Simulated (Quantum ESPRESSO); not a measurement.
# The valence band of H3CCl as photoemission sees it, part 2 of 8

Wanted: projected DOS of H3CCl, weighted into photoemission and X-ray emission spectra, at several levels of theory.

Quantum ESPRESSO 7.5; DFT, PBEsol, plane waves, ultrasoft GBRV pseudopotentials, scalar-relativistic (the session's first sound run).

So far. Step 2 (The base run: self-consistent run): At this level the gap is 5.43 eV on the k-mesh of the self-consistent run, which can miss the band edges.

## 3. The base run: levels for the DOS

The levels for the density of states are solved on the fixed potential, without another SCF cycle.

The input, nscf.in:

```
&control
  calculation = 'nscf'
  prefix = 'pes'
  outdir = './tmp'
  pseudo_dir = './pp'
  verbosity = 'high'
/
&system
  ibrav = 0
  nat = 10
  ntyp = 3
  ecutwfc = 40.0
  ecutrho = 200.0
  occupations = 'smearing'
  nbnd = 38
  smearing = 'fd'
  degauss = 0.00147
/
&electrons
  conv_thr = 6e-08
  mixing_beta = 0.5
  electron_maxstep = 120
  diago_full_acc = .true.
/
ATOMIC_SPECIES
Cl 35.4500 cl_pbesol_v1.4.uspp.F.UPF
C 12.0110 c_pbesol_v1.2.uspp.F.UPF
H 1.0080 h_pbesol_v1.4.uspp.F.UPF
CELL_PARAMETERS angstrom
 3.250369000 -2.560506000 0.000000000
 3.250369000 2.560506000 0.000000000
 0.000000000 0.000000000 7.651655000
ATOMIC_POSITIONS crystal
Cl 0.864263000 0.135737000 0.253132000
Cl 0.135737000 0.864263000 0.753132000
C 0.625140000 0.374860000 0.424152000
C 0.374860000 0.625140000 0.924152000
H 0.515832000 0.207380000 0.503435000
H 0.792620000 0.484168000 0.503435000
H 0.484168000 0.792620000 0.003435000
H 0.207380000 0.515832000 0.003435000
H 0.430208000 0.569792000 0.363546000
H 0.569792000 0.430208000 0.863546000
K_POINTS automatic
10 10 6 0 0 0
```

On the command line:

```bash
OMP_NUM_THREADS=1 mpirun -n 4 pw.x -nk 4 -in nscf.in > nscf.out
```

What it wrote:

```text
[banner, memory and clock lines left out]
Program PWSCF v.7.5 starts

          URL

     Atomic positions and unit cell read from directory:
     ./tmp/pes.save/

     Message from routine setup:
     using ibrav=0 with symmetry is DISCOURAGED, use correct ibrav instead

     G-vector sticks info

     bravais-lattice index     =            0
     lattice parameter (alat)  =       7.8192  a.u.
     unit-cell volume          =     859.4892 (a.u.)^3
     number of atoms/cell      =           10
     number of atomic types    =            3
     number of electrons       =        28.00
     number of Kohn-Sham states=           38
     kinetic-energy cutoff     =      40.0000  Ry
     charge density cutoff     =     200.0000  Ry
     Exchange-correlation= SLA  PW   PSX  PSC
                           (   1   4  10   8   0   0   0)

     celldm(1)=   7.819240  celldm(2)=   0.000000  celldm(3)=   0.000000
     celldm(4)=   0.000000  celldm(5)=   0.000000  celldm(6)=   0.000000

     crystal axes: (cart. coord. in units of alat)
               a(1) = (   0.785538  -0.618814   0.000000 )
               a(2) = (   0.785538   0.618814   0.000000 )
               a(3) = (   0.000000   0.000000   1.849225 )

     reciprocal axes: (cart. coord. in units 2 pi/alat)
               b(1) = (  0.636507 -0.807997  0.000000 )
               b(2) = (  0.636507  0.807997 -0.000000 )
               b(3) = ( -0.000000  0.000000  0.540767 )

     PseudoPot. # 1 for Cl read from file:
     ./pp/cl_pbesol_v1.4.uspp.F.UPF
     Pseudo is Ultrasoft + core correction, Zval =  7.0
     Generated by new atomic code, or converted to UPF format
     Using radial grid of  909 points,  6 beta functions with:
                l(1) =   0
                l(2) =   0
                l(3) =   1
                l(4) =   1
                l(5) =   2
                l(6) =   2
     Q(r) pseudized with  8 coefficients,  rinner =    1.300   1.300   1.300
                                                       1.300   1.300

     PseudoPot. # 2 for C  read from file:
     ./pp/c_pbesol_v1.2.uspp.F.UPF
     Pseudo is Ultrasoft + core correction, Zval =  4.0
     Generated by new atomic code, or converted to UPF format
     Using radial grid of  721 points,  4 beta functions with:
                l(1) =   0
                l(2) =   0
                l(3) =   1
                l(4) =   1
     Q(r) pseudized with  8 coefficients,  rinner =    1.100   1.100   1.100

     PseudoPot. # 3 for H  read from file:
     ./pp/h_pbesol_v1.4.uspp.F.UPF
     Pseudo is Ultrasoft, Zval =  1.0
     Generated by new atomic code, or converted to UPF format
     Using radial grid of  615 points,  2 beta functions with:
                l(1) =   0
                l(2) =   0
     Q(r) pseudized with  8 coefficients,  rinner =    0.700

     atomic species   valence    mass     pseudopotential
     Cl                7.00    35.45000     Cl( 1.00)
     C                 4.00    12.01100     C ( 1.00)
     H                 1.00     1.00800     H ( 1.00)

      4 Sym. Ops. (no inversion) found ( 2 have fractional translation)

                                    s                        frac. trans.

      isym =  1     identity

 cryst.   s( 1) = (     1          0          0      )
                  (     0          1          0      )
                  (     0          0          1      )

 cart.    s( 1) = (  1.0000000  0.0000000  0.0000000 )
                  ( -0.0000000  1.0000000  0.0000000 )
                  (  0.0000000  0.0000000  1.0000000 )

      isym =  2     180 deg rotation - cart. axis [0,0,1]

 cryst.   s( 2) = (    -1          0          0      )    f =(  0.0000000 )
                  (     0         -1          0      )       (  0.0000000 )
                  (     0          0          1      )       (  0.5000000 )

 cart.    s( 2) = ( -1.0000000 -0.0000000  0.0000000 )    f =(  0.0000000 )
                  (  0.0000000 -1.0000000  0.0000000 )       (  0.0000000 )
                  (  0.0000000  0.0000000  1.0000000 )       (  0.9246123 )

      isym =  3     inv. 180 deg rotation - cart. axis [0,1,0]

 cryst.   s( 3) = (     0          1          0      )    f =(  0.0000000 )
                  (     1          0          0      )       (  0.0000000 )
                  (     0          0          1      )       (  0.5000000 )

 cart.    s( 3) = (  1.0000000 -0.0000000  0.0000000 )    f =(  0.0000000 )
                  ( -0.0000000 -1.0000000  0.0000000 )       (  0.0000000 )
                  (  0.0000000  0.0000000  1.0000000 )       (  0.9246123 )

      isym =  4     inv. 180 deg rotation - cart. axis [1,0,0]

 cryst.   s( 4) = (     0         -1          0      )
                  (    -1          0          0      )
                  (     0          0          1      )

 cart.    s( 4) = ( -1.0000000  0.0000000  0.0000000 )
                  (  0.0000000  1.0000000  0.0000000 )
                  (  0.0000000  0.0000000  1.0000000 )

   Cartesian axes

     site n.     atom                  positions (alat units)
         1        Cl     tau(   1) = (   0.7855376  -0.4508221   0.4680979  )
         2        Cl     tau(   2) = (   0.7855376   0.4508221   1.3927103  )
         3        C      tau(   3) = (   0.7855376  -0.1548768   0.7843523  )
         4        C      tau(   4) = (   0.7855376   0.1548768   1.7089647  )
         5        H      tau(   5) = (   0.5681102  -0.1908744   0.9309644  )
         6        H      tau(   6) = (   1.0029650  -0.1908744   0.9309644  )
         7        H      tau(   7) = (   1.0029650   0.1908744   0.0063521  )
         8        H      tau(   8) = (   0.5681102   0.1908744   0.0063521  )
         9        H      tau(   9) = (   0.7855376   0.0863765   0.6722782  )
        10        H      tau(  10) = (   0.7855376  -0.0863765   1.5968906  )

   Crystallographic axes

     site n.     atom                  positions (cryst. coord.)
         1        Cl     tau(   1) = (  0.8642630  0.1357370  0.2531320  )
         2        Cl     tau(   2) = (  0.1357370  0.8642630  0.7531320  )
         3        C      tau(   3) = (  0.6251400  0.3748600  0.4241520  )
         4        C      tau(   4) = (  0.3748600  0.6251400  0.9241520  )
         5        H      tau(   5) = (  0.5158320  0.2073800  0.5034350  )
         6        H      tau(   6) = (  0.7926200  0.4841680  0.5034350  )
         7        H      tau(   7) = (  0.4841680  0.7926200  0.0034350  )
         8        H      tau(   8) = (  0.2073800  0.5158320  0.0034350  )
         9        H      tau(   9) = (  0.4302080  0.5697920  0.3635460  )
        10        H      tau(  10) = (  0.5697920  0.4302080  0.8635460  )

[...]
k = 0.1910 0.2424-0.2704 (  3666 PWs)   bands (ev):

[...]
occupation numbers
[...]
k = 0.2546 0.3232 0.0000 (  3674 PWs)   bands (ev):

[...]
k = 0.2546 0.3232 0.0901 (  3676 PWs)   bands (ev):

[...]
k = 0.2546 0.3232 0.1803 (  3669 PWs)   bands (ev):

[...]
k = 0.2546 0.3232-0.2704 (  3656 PWs)   bands (ev):

[...]
k =-0.3183-0.4040 0.0000 (  3674 PWs)   bands (ev):

[...]
k =-0.3183-0.4040 0.0901 (  3676 PWs)   bands (ev):

[...]
k =-0.3183-0.4040 0.1803 (  3672 PWs)   bands (ev):

[...]
k =-0.3183-0.4040-0.2704 (  3668 PWs)   bands (ev):

[...]
k = 0.1273-0.0000 0.0000 (  3677 PWs)   bands (ev):

[...]
k = 0.1273-0.0000 0.0901 (  3671 PWs)   bands (ev):

[...]
k = 0.1273-0.0000 0.1803 (  3645 PWs)   bands (ev):

[...]
k = 0.1273-0.0000-0.2704 (  3632 PWs)   bands (ev):

[...]
k = 0.1910 0.0808 0.0000 (  3674 PWs)   bands (ev):

[...]
k = 0.1910 0.0808-0.2704 (  3654 PWs)   bands (ev):

[...]
k = 0.2546 0.1616-0.2704 (  3656 PWs)   bands (ev):

[...]
k = 0.3183 0.2424-0.2704 (  3658 PWs)   bands (ev):

[...]
k =-0.2546-0.4848 0.0000 (  3670 PWs)   bands (ev):

[...]
k =-0.2546-0.4848 0.0901 (  3670 PWs)   bands (ev):

[...]
k =-0.2546-0.4848 0.1803 (  3672 PWs)   bands (ev):

[...]
k =-0.2546-0.4848-0.2704 (  3666 PWs)   bands (ev):

[...]
k =-0.1910-0.4040 0.0000 (  3670 PWs)   bands (ev):

[...]
k =-0.1910-0.4040 0.0901 (  3675 PWs)   bands (ev):

[...]
k =-0.1910-0.4040 0.1803 (  3672 PWs)   bands (ev):

[...]
k =-0.1910-0.4040-0.2704 (  3676 PWs)   bands (ev):

[...]
k =-0.1273-0.3232 0.0000 (  3670 PWs)   bands (ev):

[...]
k =-0.1273-0.3232 0.0901 (  3670 PWs)   bands (ev):

[...]
k =-0.1273-0.3232 0.1803 (  3673 PWs)   bands (ev):

[...]
k =-0.1273-0.3232-0.2704 (  3676 PWs)   bands (ev):

[...]
k =-0.0637-0.2424 0.0000 (  3663 PWs)   bands (ev):

[...]
k =-0.0637-0.2424 0.0901 (  3668 PWs)   bands (ev):

[...]
k =-0.0637-0.2424 0.1803 (  3663 PWs)   bands (ev):

[...]
k =-0.0637-0.2424-0.2704 (  3676 PWs)   bands (ev):

[...]
k = 0.0000-0.1616 0.0000 (  3681 PWs)   bands (ev):

[...]
k = 0.0000-0.1616 0.0901 (  3669 PWs)   bands (ev):

[...]
k = 0.0000-0.1616 0.1803 (  3658 PWs)   bands (ev):

[...]
k = 0.0000-0.1616-0.2704 (  3646 PWs)   bands (ev):

[...]
k = 0.2546-0.0000 0.0000 (  3676 PWs)   bands (ev):

[...]
k = 0.2546-0.0000 0.0901 (  3668 PWs)   bands (ev):

[...]
k = 0.2546-0.0000 0.1803 (  3653 PWs)   bands (ev):

[...]
k = 0.2546-0.0000-0.2704 (  3644 PWs)   bands (ev):

[...]
k = 0.3183 0.0808-0.2704 (  3666 PWs)   bands (ev):

[...]
k = 0.3819 0.1616 0.0901 (  3666 PWs)   bands (ev):

[...]
k = 0.3819 0.1616 0.1803 (  3671 PWs)   bands (ev):

[...]
k = 0.3819 0.1616-0.2704 (  3670 PWs)   bands (ev):

[...]
k =-0.1910-0.5656 0.0000 (  3669 PWs)   bands (ev):

[...]
k =-0.1910-0.5656-0.2704 (  3658 PWs)   bands (ev):

[...]
k =-0.1273-0.4848-0.2704 (  3676 PWs)   bands (ev):

[...]
k =-0.0637-0.4040-0.2704 (  3682 PWs)   bands (ev):

[...]
k = 0.0000-0.3232 0.0000 (  3644 PWs)   bands (ev):

[...]
k = 0.0000-0.3232 0.0901 (  3665 PWs)   bands (ev):

[...]
k = 0.0000-0.3232 0.1803 (  3681 PWs)   bands (ev):

[...]
k = 0.0000-0.3232-0.2704 (  3686 PWs)   bands (ev):

[...]
k = 0.3819 0.0000 0.0000 (  3684 PWs)   bands (ev):

[...]
k = 0.3819 0.0000 0.0901 (  3682 PWs)   bands (ev):

[...]
k = 0.3819 0.0000 0.1803 (  3682 PWs)   bands (ev):

[...]
k = 0.3819 0.0000-0.2704 (  3680 PWs)   bands (ev):

[...]
k = 0.4456 0.0808 0.0000 (  3664 PWs)   bands (ev):

[...]
k = 0.4456 0.0808 0.0901 (  3679 PWs)   bands (ev):

[...]
k = 0.4456 0.0808 0.1803 (  3678 PWs)   bands (ev):

[...]
k = 0.4456 0.0808-0.2704 (  3680 PWs)   bands (ev):

[...]
k =-0.1273-0.6464 0.0901 (  3677 PWs)   bands (ev):

[...]
k =-0.1273-0.6464 0.1803 (  3683 PWs)   bands (ev):

[...]
k =-0.1273-0.6464-0.2704 (  3678 PWs)   bands (ev):

[...]
k =-0.0637-0.5656 0.0000 (  3677 PWs)   bands (ev):

[...]
k =-0.0637-0.5656 0.0901 (  3668 PWs)   bands (ev):

[...]
k =-0.0637-0.5656 0.1803 (  3680 PWs)   bands (ev):

[...]
occupation numbers
[...]
k =-0.0637-0.5656-0.2704 (  3688 PWs)   bands (ev):

[...]
occupation numbers
[...]
k =-0.0000-0.4848 0.0000 (  3670 PWs)   bands (ev):

[...]
occupation numbers
[...]
k =-0.0000-0.4848 0.0901 (  3683 PWs)   bands (ev):

[...]
occupation numbers
[...]
0.0000   0.0000   0.0000   0.0000   0.0000   0.0000

          k =-0.0000-0.4848 0.1803 (  3680 PWs)   bands (ev):

[...]
14.3719  15.1420  15.7064  15.8106  15.8896  16.8360

     occupation numbers
[...]
0.0000   0.0000   0.0000   0.0000   0.0000   0.0000

          k =-0.0000-0.4848-0.2704 (  3670 PWs)   bands (ev):

[...]
14.9905  14.9905  15.8162  15.8162  15.9641  15.9641

     occupation numbers
[...]
0.0000   0.0000   0.0000   0.0000   0.0000   0.0000

          k = 0.5092-0.0000 0.0000 (  3686 PWs)   bands (ev):

[...]
14.4951  14.8374  15.8616  16.1117  16.2249  16.4145

     occupation numbers
[...]
1.0000   1.0000   1.0000   1.0000   1.0000   1.0000   0.0000   0.0000
     0.0000   0.0000   0.0000   0.0000   0.0000   0.0000   0.0000   0.0000
     0.0000   0.0000   0.0000   0.0000   0.0000   0.0000   0.0000   0.0000
     0.0000   0.0000   0.0000   0.0000   0.0000   0.0000

          k = 0.5092-0.0000 0.0901 (  3685 PWs)   bands (ev):

   -15.7114 -15.6284 -10.9147 -10.8381  -5.7027  -5.3178  -5.1974  -5.0611
    -4.7008  -4.6424  -2.1409  -1.9709  -1.6362  -1.3217   4.9746   5.0599
     6.9571   7.5166   7.6792   7.9236   8.2298   8.6135  10.0197  10.4378
    11.1486  11.3221  12.7421  12.8928  13.7096  13.7446  13.9364  14.2838
    14.5908  14.8010  15.7736  16.0317  16.2434  16.3254

     occupation numbers
     1.0000   1.0000   1.0000   1.0000   1.0000   1.0000   1.0000   1.0000
     1.0000   1.0000   1.0000   1.0000
```

The job ended after 68 s (4 MPI ranks of Arm Neoverse V1, shared host).

This step gave:

```yaml
fermi_energy: 0.7838 eV
```

(Continued in part 3 of 8.)

[Logs are printed without paths, hosts, clocks, repeated set-up lines and the standing remarks that a program may print on its own settings, such as how far it seeks lower states.]

[Hosts, paths, dates, database ids (printed as entryN), source tags and the programs' standing remarks are cut or masked in the printed files.]

[Maps of the electrostatic potential energy from the unnamed code leave out the sawtooth potential of an applied field or a dipole correction, so their vacuum need not be flat; work functions include it.]

[Peak lists hold at most the 14 tallest peaks of each spectrum; further lines can be left out.]
